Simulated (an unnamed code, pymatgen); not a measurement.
## Powder patterns of LiTi with pymatgen

Wanted: positions, intensities and indices of the lines of LiTi. A made-up structure: cell and coordinates come from a PBE relaxation of a made-up starting structure.

Library: pymatgen 2026.9.24; kinematic powder X-ray diffraction, neutral independent atoms without anomalous dispersion, Lorentz-polarisation factor of an unpolarised beam without monochromator.

## Run 1: Cu Kα (mean) X-rays, λ = 1.54184 Å

Contents of sample.cif:

```cif
data_sample
_cell_length_a 3.17419
_cell_length_b 3.17419
_cell_length_c 3.17419
_cell_angle_alpha 90.0000
_cell_angle_beta 90.0000
_cell_angle_gamma 90.0000
_space_group_name_H-M_alt 'Pm-3m'
_space_group_IT_number 221
loop_
_space_group_symop_operation_xyz
  'x,y,z'
  '-x,-y,-z'
  '-y,x,z'
  'y,-x,-z'
  '-x,-y,z'
  'x,y,-z'
  'y,-x,z'
  '-y,x,-z'
  'x,-y,-z'
  '-x,y,z'
  '-y,-x,-z'
  'y,x,z'
  '-x,y,-z'
  'x,-y,z'
  'y,x,-z'
  '-y,-x,z'
  'z,x,y'
  '-z,-x,-y'
  'z,-y,x'
  '-z,y,-x'
  'z,-x,-y'
  '-z,x,y'
  'z,y,-x'
  '-z,-y,x'
  '-z,x,-y'
  'z,-x,y'
  '-z,-y,-x'
  'z,y,x'
  '-z,-x,y'
  'z,x,-y'
  '-z,y,x'
  'z,-y,-x'
  'y,z,x'
  '-y,-z,-x'
  'x,z,-y'
  '-x,-z,y'
  '-y,z,-x'
  'y,-z,x'
  '-x,z,y'
  'x,-z,-y'
  '-y,-z,x'
  'y,z,-x'
  '-x,-z,-y'
  'x,z,y'
  'y,-z,-x'
  '-y,z,x'
  'x,-z,y'
  '-x,z,-y'
loop_
_atom_site_label
_atom_site_type_symbol
_atom_site_fract_x
_atom_site_fract_y
_atom_site_fract_z
_atom_site_occupancy
  Ti1 Ti 0.000000 0.000000 0.000000 1
  Li1 Li 0.500000 0.500000 0.500000 1
```

File run.py:

```python
from pymatgen.analysis.diffraction.xrd import XRDCalculator
from pymatgen.core import Structure

s = Structure.from_file("sample.cif")
print(s.composition.formula, "|", len(s), "sites | density %.3f g/cm^3" % s.density)
calc = XRDCalculator(wavelength="CuKa")
pat = calc.get_pattern(s, two_theta_range=(0, 110))
print("2theta      d       I   hkl x multiplicity")
for tt, d, i, hkls in zip(pat.x, pat.d_hkls, pat.y, pat.hkls):
    if i >= 0.1:
        print("%7.3f %7.4f %7.2f  " % (tt, d, i) + " ".join("(" + " ".join(map(str, h["hkl"])) + ")x%d" % h["multiplicity"] for h in hkls))
```

```console
$ python run.py
```

```text
Li1 Ti1 | 2 sites | density 2.846 g/cm^3
2theta      d       I   hkl x multiplicity
 28.112  3.1742   90.58  (1 0 0)x6
 40.177  2.2445  100.00  (1 1 0)x12
 49.753  1.8326   21.56  (1 1 1)x8
 58.122  1.5871   15.33  (2 0 0)x6
 65.787  1.4195   25.36  (2 1 0)x24
 73.013  1.2959   29.04  (2 1 1)x24
 86.777  1.1222    8.86  (2 2 0)x12
 93.541  1.0581   12.10  (3 0 0)x6 (2 2 1)x24
100.354  1.0038   13.55  (3 1 0)x24
107.320  0.9571    8.39  (3 1 1)x24
```

Time and hardware: 0.98 s on 4 threads of Arm Neoverse V2, on a shared host, peak memory 0.16 GiB.

10 lines are printed; the strongest is 110 at 40.18° (d = 2.244 Å).

## Run 2

Changes to run.py:

```diff
@@ -6,2 +6,2 @@
-calc = XRDCalculator(wavelength="CuKa")
-pat = calc.get_pattern(s, two_theta_range=(0, 110))
+calc = XRDCalculator(wavelength="CuKa", debye_waller_factors={"Ti": 0.69, "Li": 0.96})
+pat = calc.get_pattern(s, two_theta_range=(90, 10))
@@ -10 +10 @@
-    if i >= 0.1:
+    if i >= 0.5:
```

```console
$ python run.py
```

```text
Li1 Ti1 | 2 sites | density 2.846 g/cm^3
ValueError: not enough values to unpack (expected 3, got 0)
```

Time and hardware: 0.97 s on 4 threads of Arm Neoverse V2 (shared host), peak memory 0.16 GiB.

What went wrong?

The fault: two-theta limits reversed. The range goes low to high. This output isn't the pattern of the compound under the conditions meant.

**Reading.** The cell of run 1 is cubic, Pm-3m. In the true structure no condition holds for general hkl: the lattice is primitive. The space group sets no further condition on zones or rows. Absences alone leave P23, Pm-3, P432, P-43m and Pm-3m; intensities must choose among them.

[Logs are printed without paths, hosts, clocks, repeated set-up lines and the standing remarks that a program may print on its own settings, such as how far it seeks lower states.]

[A formula made up here can match a known compound.]
